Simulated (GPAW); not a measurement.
# VBr3 monolayer: work function by functional and basis, part 2 of 3

How far do functional and basis move the work function of VBr3 monolayer?

GPAW 26.7.0; GPAW, PAW setups; layer in a repeated cell with vacuum, relaxation of atoms and in-plane cell (the session's first sound run).

So far, upper work function (eV): step 3 (plane waves, PBE) 5.61.

## Step 4: Self-consistent run: xc = "LDA"

Level of this step: GPAW, PAW setups; slab in vacuum (GPAW).

The same geometry under LDA, to see how far the functional moves the levels against the vacuum.

run.py

```python
import json
import numpy as np
from ase import Atoms
from gpaw import GPAW, PW

slab = Atoms(
    ['Br', 'Br', 'Br', 'V', 'V', 'Br', 'Br', 'Br'],
    positions=[
        [4.14024, 0.00000, 9.00000],
        [-2.07012, 3.58556, 9.00000],
        [1.23444, 2.13813, 9.00000],
        [0.00000, 3.81579, 10.46471],
        [3.30458, 1.90789, 10.46471],
        [2.46890, 0.00000, 11.92943],
        [-1.23444, 2.13813, 11.92943],
        [2.07012, 3.58556, 11.92943]],
    cell=[[6.60914, 0.0, 0.0], [-3.30457, 5.72368, 0.0], [0.0, 0.0, 20.9294]],
    pbc=[True, True, False],
    magmoms=[0.0, 0.0, 0.0, 1.0, 1.0, 0.0, 0.0, 0.0])

slab.calc = GPAW(mode=PW(400), xc='LDA', kpts={'size': (6, 6, 1), 'gamma': True},
                 occupations={'name': 'fermi-dirac', 'width': 0.05}, nbands='160%',
                 convergence={'density': 1e-05}, maxiter=200,
                 poissonsolver={'dipolelayer': 'xy'},
                 symmetry={'tolerance': 1e-3}, txt='slab.txt')
result = {}
energy = slab.get_potential_energy()
fermi = slab.calc.get_fermi_level()
v = slab.calc.get_electrostatic_potential().mean((0, 1)) - fermi
n = slab.calc.get_pseudo_density().mean((0, 1))
L = slab.cell[2, 2]
z = np.arange(len(v)) * L / len(v)
low, high = slab.positions[:, 2].min(), slab.positions[:, 2].max()
below, above = np.interp([low - 6.8, high + 6.8], z, v)
slopes = [np.interp(x, z, np.gradient(v, z)) for x in (low - 6.8, high + 6.8)]
eps = np.array([[slab.calc.get_eigenvalues(k, s) for k in range(len(slab.calc.get_ibz_k_points()))]
                for s in range(slab.calc.get_number_of_spins())]) - fermi
top, bottom = eps[eps < 0].max(), eps[eps > 0].min()
dipole = slab.get_dipole_moment()[2]
print(f'energy {energy:.4f} eV, Fermi level {fermi:.4f} eV, dipole {dipole:.5f} e A')
print(f'potential 6.8 A off the faces, from the Fermi level: lower {below:.4f} eV, upper {above:.4f} eV')
print(f'slope of the potential there: lower {slopes[0]:.5f}, upper {slopes[1]:.5f} eV/A')
print(f'nearest levels on the mesh: {top:.4f} and {bottom:.4f} eV')
print('magnetic moment', round(slab.get_magnetic_moment(), 3))
result.update(energy=energy, fermi=fermi, dipole=dipole, below=below, above=above, slopes=slopes, edges=[top, bottom],
              z=z.tolist(), v=v.tolist(), n=n.tolist(), positions=slab.positions.tolist(),
              forces=slab.get_forces(apply_constraint=False).tolist(), moments=slab.get_magnetic_moments().tolist())
json.dump(result, open('result.json', 'w'))
```

Launch:

```console
OMP_NUM_THREADS=1 OPENBLAS_NUM_THREADS=1 python run.py
```

Output:

```text
energy -37.7590 eV, Fermi level -3.3658 eV, dipole 0.00072 e A
potential 6.8 A off the faces, from the Fermi level: lower 5.7193 eV, upper 5.7154 eV
slope of the potential there: lower 0.00001, upper -0.00001 eV/A
nearest levels on the mesh: -0.0092 and 0.0013 eV
magnetic moment 4.0
```

The job ended after 5.1 min (1 thread of Arm Neoverse V1, shared host; peak memory 0.59 GiB).

Numbers from this step:

```
dipole along the normal                    : 7.24e-4 e·Å
levels nearest the Fermi level on the mesh : -0.009171, 0.001252 eV from the Fermi level
upper work function                        : 5.715 eV
lower work function                        : 5.719 eV
site moments                               : -0.03802, -0.03802, -0.03802, 1.855, 1.855, -0.03802, -0.03802, -0.03802 μB
sum of the site moments                    : 3.482 μB
```

Table of electrostatic potential energy of an electron (without an applied field's), less the Fermi level, planar mean by z:

z (Å), electrostatic potential energy of an electron (without an applied field's), less the Fermi level, planar mean (eV) and a bar from the least value:
```
      0.0        5.7 ##############################
      0.5        5.7 ##############################
      1.0        5.7 ##############################
      1.5        5.7 ##############################
      2.0        5.7 ##############################
      2.5        5.7 ##############################
      3.0        5.7 ##############################
      3.5        5.7 ##############################
      4.0        5.7 ##############################
      4.5        5.7 ##############################
      5.0        5.7 ##############################
      5.5        5.7 ##############################
      6.0        5.7 ##############################
      6.5        5.7 ##############################
      7.0        5.6 ##############################
      7.5        5.3 #############################
      8.0        3.9 ###########################
      8.5       -2.5 ################
      9.0      -11.3 
      9.5       -4.1 #############
     10.0       -1.8 #################
     10.5       -4.2 #############
     11.0       -1.5 #################
     11.5       -5.4 ##########
     12.0      -10.9 #
     12.5       -1.1 ##################
     13.0        4.2 ###########################
     13.5        5.4 #############################
     14.0        5.7 ##############################
     14.5        5.7 ##############################
     15.0        5.7 ##############################
     15.5        5.7 ##############################
     16.0        5.7 ##############################
     16.5        5.7 ##############################
     17.0        5.7 ##############################
     17.5        5.7 ##############################
     18.0        5.7 ##############################
     18.5        5.7 ##############################
     19.0        5.7 ##############################
     19.5        5.7 ##############################
     20.0        5.7 ##############################
     20.5        5.7 ##############################
```

The pseudo valence density, planar mean oscillates, so the rows of the table below give means over windows of 1 Å about each position, cut where the curve ends. Its maxima inside the range that stand out by 2 % of the span (Å: e/Å³): 9.4: 0.354, 10.5: 0.827, 11.5: 0.354. Its minima: 9.8: 0.296, 11.1: 0.296.

Table of pseudo valence density, planar mean by z; means over each step:

z (Å), pseudo valence density, planar mean (e/Å³) and a bar:
```
        5      0.000 
        6      0.000 
        7      0.007 
        8      0.124 ########
        9      0.320 ####################
       10      0.473 ##############################
       11      0.445 ############################
       12      0.315 ####################
       13      0.107 #######
       14      0.005 
       15      0.000 
       16      0.000
```

Force by atom:

```
atom  x (eV/Å)  y (eV/Å)  z (eV/Å)   size
 Br1    -0.217     0.000     0.501  0.547
 Br2     0.109    -0.188     0.501  0.547
 Br3     0.109     0.188     0.501  0.547
  V4     0.000     0.000     0.000  0.000
  V5     0.000     0.000     0.000  0.000
 Br6     0.217     0.000    -0.501  0.547
 Br7    -0.109     0.188    -0.501  0.547
 Br8    -0.109    -0.188    -0.501  0.547
```

The upper face's work function is 5.715 eV, against 5.614 eV in the first plane-wave PBE run at this geometry.

## Step 5: Self-consistent run: xc = "RPBE"

The same geometry under RPBE, to see how far the functional moves the levels against the vacuum.

run.py, as its differences from that of step 4:

```diff
@@ -20,3 +20,3 @@
 
-slab.calc = GPAW(mode=PW(400), xc='LDA', kpts={'size': (6, 6, 1), 'gamma': True},
+slab.calc = GPAW(mode=PW(400), xc='RPBE', kpts={'size': (6, 6, 1), 'gamma': True},
                  occupations={'name': 'fermi-dirac', 'width': 0.05}, nbands='160%',
```

Output:

```text
energy -31.9060 eV, Fermi level -3.1944 eV, dipole 0.00073 e A
potential 6.8 A off the faces, from the Fermi level: lower 5.5706 eV, upper 5.5667 eV
slope of the potential there: lower 0.00001, upper -0.00001 eV/A
nearest levels on the mesh: -0.0581 and 0.0141 eV
magnetic moment 4.0
```

It took 5.7 min on 1 thread; peak memory 0.63 GiB.

This step gave:

```
dipole along the normal                    : 7.26e-4 e·Å
levels nearest the Fermi level on the mesh : -0.05805, 0.01406 eV from the Fermi level
upper work function                        : 5.567 eV
lower work function                        : 5.571 eV
site moments                               : -0.05131, -0.05131, -0.05131, 1.910, 1.910, -0.05131, -0.05131, -0.05131 μB
sum of the site moments                    : 3.513 μB
```

Electrostatic potential energy of an electron (without an applied field's), less the Fermi level, planar mean against z:

```
z (Å)  electrostatic potential energy of an electron (without an applied field's), less the Fermi level, planar mean (eV)
    0                                                                                                                5.57
    1                                                                                                                5.57
    2                                                                                                                5.57
    3                                                                                                                5.57
    4                                                                                                                5.57
    5                                                                                                                5.57
    6                                                                                                                5.57
    7                                                                                                                5.49
    8                                                                                                                3.73
    9                                                                                                               -11.5
   10                                                                                                               -2.09
   11                                                                                                               -1.76
   12                                                                                                               -11.2
   13                                                                                                                4.08
   14                                                                                                                5.50
   15                                                                                                                5.56
   16                                                                                                                5.57
   17                                                                                                                5.57
   18                                                                                                                5.57
   19                                                                                                                5.57
   20                                                                                                                5.57
```

The upper face's work function is 5.567 eV, against 5.614 eV in the first plane-wave PBE run at this geometry.

## Step 6: OptPBE vdW: xc = "optPBE-vdW"

The same geometry under optPBE-vdW, to see how far the functional moves the levels against the vacuum (the van der Waals functionals take revPBE setups).

run.py, as its differences from that of step 5:

```diff
@@ -20,3 +20,3 @@
 
-slab.calc = GPAW(mode=PW(400), xc='RPBE', kpts={'size': (6, 6, 1), 'gamma': True},
+slab.calc = GPAW(mode=PW(400), xc='optPBE-vdW', kpts={'size': (6, 6, 1), 'gamma': True},
                  occupations={'name': 'fermi-dirac', 'width': 0.05}, nbands='160%',
```

Output:

```text
energy -122.0158 eV, Fermi level -3.4545 eV, dipole 0.00073 e A
potential 6.8 A off the faces, from the Fermi level: lower 5.8612 eV, upper 5.8573 eV
slope of the potential there: lower 0.00001, upper -0.00001 eV/A
nearest levels on the mesh: -0.0579 and 0.0185 eV
magnetic moment 4.0
```

It took 6.5 min on 1 thread; peak memory 1.1 GiB.

This step gave:

```
dipole along the normal                    : 7.25e-4 e·Å
levels nearest the Fermi level on the mesh : -0.05789, 0.01846 eV from the Fermi level
upper work function                        : 5.857 eV
lower work function                        : 5.861 eV
site moments                               : -0.04469, -0.04469, -0.04469, 1.900, 1.900, -0.04469, -0.04469, -0.04469 μB
sum of the site moments                    : 3.532 μB
```

Table of electrostatic potential energy of an electron (without an applied field's), less the Fermi level, planar mean by z:

| z (Å) | electrostatic potential energy of an electron (without an applied field's), less the Fermi level, planar mean (eV) |
| --- | --- |
| 0.0 | 5.86 |
| 0.5 | 5.86 |
| 1.0 | 5.86 |
| 1.5 | 5.86 |
| 2.0 | 5.86 |
| 2.5 | 5.86 |
| 3.0 | 5.86 |
| 3.5 | 5.86 |
| 4.0 | 5.86 |
| 4.5 | 5.86 |
| 5.0 | 5.86 |
| 5.5 | 5.86 |
| 6.0 | 5.86 |
| 6.5 | 5.84 |
| 7.0 | 5.77 |
| 7.5 | 5.45 |
| 8.0 | 3.95 |
| 8.5 | -2.49 |
| 9.0 | -11.4 |
| 9.5 | -4.22 |
| 10.0 | -1.93 |
| 10.5 | -4.29 |
| 11.0 | -1.60 |
| 11.5 | -5.49 |
| 12.0 | -11.0 |
| 12.5 | -1.04 |
| 13.0 | 4.31 |
| 13.5 | 5.53 |
| 14.0 | 5.78 |
| 14.5 | 5.84 |
| 15.0 | 5.85 |
| 15.5 | 5.86 |
| 16.0 | 5.86 |
| 16.5 | 5.86 |
| 17.0 | 5.86 |
| 17.5 | 5.86 |
| 18.0 | 5.86 |
| 18.5 | 5.86 |
| 19.0 | 5.86 |
| 19.5 | 5.86 |
| 20.0 | 5.86 |
| 20.5 | 5.86 |

The upper face's work function is 5.857 eV, against 5.614 eV in the first plane-wave PBE run at this geometry.

## Step 7: Self-consistent run: xc = "revPBE"

The same geometry under revPBE, to see how far the functional moves the levels against the vacuum.

run.py, as its differences from that of step 6:

```diff
@@ -20,3 +20,3 @@
 
-slab.calc = GPAW(mode=PW(400), xc='optPBE-vdW', kpts={'size': (6, 6, 1), 'gamma': True},
+slab.calc = GPAW(mode=PW(400), xc='revPBE', kpts={'size': (6, 6, 1), 'gamma': True},
                  occupations={'name': 'fermi-dirac', 'width': 0.05}, nbands='160%',
```

Output:

```text
energy -32.0715 eV, Fermi level -3.1872 eV, dipole 0.00073 e A
potential 6.8 A off the faces, from the Fermi level: lower 5.5550 eV, upper 5.5512 eV
slope of the potential there: lower 0.00001, upper -0.00001 eV/A
nearest levels on the mesh: -0.0559 and 0.0126 eV
magnetic moment 4.0
```

Wall time 5.8 min (1 thread); peak memory 0.63 GiB.

Numbers from this step:

* levels nearest the Fermi level on the mesh: -0.05593, 0.01256 eV from the Fermi level
* upper work function: 5.551 eV
* lower work function: 5.555 eV
* site moments: -0.04990, -0.04990, -0.04990, 1.906, 1.906, -0.04990, -0.04990, -0.04990 μB
* sum of the site moments: 3.512 μB

The electrostatic potential energy of an electron (without an applied field's), less the Fermi level, planar mean by z:

z (Å), electrostatic potential energy of an electron (without an applied field's), less the Fermi level, planar mean (eV) and a bar from the least value:
```
      0.0        5.6 ##############################
      0.5        5.6 ##############################
      1.0        5.6 ##############################
      1.5        5.6 ##############################
      2.0        5.6 ##############################
      2.5        5.6 ##############################
      3.0        5.6 ##############################
      3.5        5.6 ##############################
      4.0        5.6 ##############################
      4.5        5.6 ##############################
      5.0        5.6 ##############################
      5.5        5.6 ##############################
      6.0        5.6 ##############################
      6.5        5.5 ##############################
      7.0        5.5 ##############################
      7.5        5.2 #############################
      8.0        3.7 ###########################
      8.5       -2.7 ################
      9.0      -11.5 
      9.5       -4.4 #############
     10.0       -2.1 #################
     10.5       -4.4 ############
     11.0       -1.7 #################
     11.5       -5.6 ##########
     12.0      -11.2 #
     12.5       -1.2 ##################
     13.0        4.1 ###########################
     13.5        5.3 #############################
     14.0        5.5 ##############################
     14.5        5.5 ##############################
     15.0        5.5 ##############################
     15.5        5.6 ##############################
     16.0        5.6 ##############################
     16.5        5.6 ##############################
     17.0        5.6 ##############################
     17.5        5.6 ##############################
     18.0        5.6 ##############################
     18.5        5.6 ##############################
     19.0        5.6 ##############################
     19.5        5.6 ##############################
     20.0        5.6 ##############################
     20.5        5.6 ##############################
```

The upper face's work function is 5.551 eV, against 5.614 eV in the first plane-wave PBE run at this geometry.

## Step 8: Self-consistent run: xc = "vdW-DF2"

The same geometry under vdW-DF2, to see how far the functional moves the levels against the vacuum (the van der Waals functionals take revPBE setups).

run.py, as its differences from that of step 7:

```diff
@@ -20,3 +20,3 @@
 
-slab.calc = GPAW(mode=PW(400), xc='revPBE', kpts={'size': (6, 6, 1), 'gamma': True},
+slab.calc = GPAW(mode=PW(400), xc='vdW-DF2', kpts={'size': (6, 6, 1), 'gamma': True},
                  occupations={'name': 'fermi-dirac', 'width': 0.05}, nbands='160%',
```

Output:

```text
energy -529.1588 eV, Fermi level -3.5762 eV, dipole 0.00073 e A
potential 6.8 A off the faces, from the Fermi level: lower 6.0185 eV, upper 6.0146 eV
slope of the potential there: lower 0.00001, upper -0.00001 eV/A
nearest levels on the mesh: -0.0757 and 0.0343 eV
magnetic moment 4.0
```

It took 6.6 min on 1 thread; peak memory 1.1 GiB.

Numbers from this step:

* dipole along the normal: 7.26e-4 e·Å
* levels nearest the Fermi level on the mesh: -0.07565, 0.03427 eV from the Fermi level
* upper work function: 6.015 eV
* lower work function: 6.019 eV
* site moments: -0.03017, -0.03017, -0.03017, 1.868, 1.868, -0.03017, -0.03017, -0.03017 μB
* sum of the site moments: 3.555 μB

The electrostatic potential energy of an electron (without an applied field's), less the Fermi level, planar mean by z:

z (Å), electrostatic potential energy of an electron (without an applied field's), less the Fermi level, planar mean (eV) and a bar from the least value:
```
      0.0        6.0 ##############################
      0.5        6.0 ##############################
      1.0        6.0 ##############################
      1.5        6.0 ##############################
      2.0        6.0 ##############################
      2.5        6.0 ##############################
      3.0        6.0 ##############################
      3.5        6.0 ##############################
      4.0        6.0 ##############################
      4.5        6.0 ##############################
      5.0        6.0 ##############################
      5.5        6.0 ##############################
      6.0        6.0 ##############################
      6.5        6.0 ##############################
      7.0        5.9 ##############################
      7.5        5.6 #############################
      8.0        4.0 ###########################
      8.5       -2.4 ###############
      9.0      -11.3 
      9.5       -4.2 ############
     10.0       -2.0 ################
     10.5       -4.3 ############
     11.0       -1.6 #################
     11.5       -5.5 ##########
     12.0      -11.0 #
     12.5       -1.0 ##################
     13.0        4.4 ###########################
     13.5        5.7 #############################
     14.0        5.9 ##############################
     14.5        6.0 ##############################
     15.0        6.0 ##############################
     15.5        6.0 ##############################
     16.0        6.0 ##############################
     16.5        6.0 ##############################
     17.0        6.0 ##############################
     17.5        6.0 ##############################
     18.0        6.0 ##############################
     18.5        6.0 ##############################
     19.0        6.0 ##############################
     19.5        6.0 ##############################
     20.0        6.0 ##############################
     20.5        6.0 ##############################
```

The upper face's work function is 6.015 eV, against 5.614 eV in the first plane-wave PBE run at this geometry.

[end of part 2 of 3]

[Logs are printed without paths, hosts, clocks, repeated set-up lines and the standing remarks that a program may print on its own settings, such as how far it seeks lower states.]

[Hosts, paths, dates, database ids (printed as entryN), source tags and the programs' standing remarks are cut or masked in the printed files.]
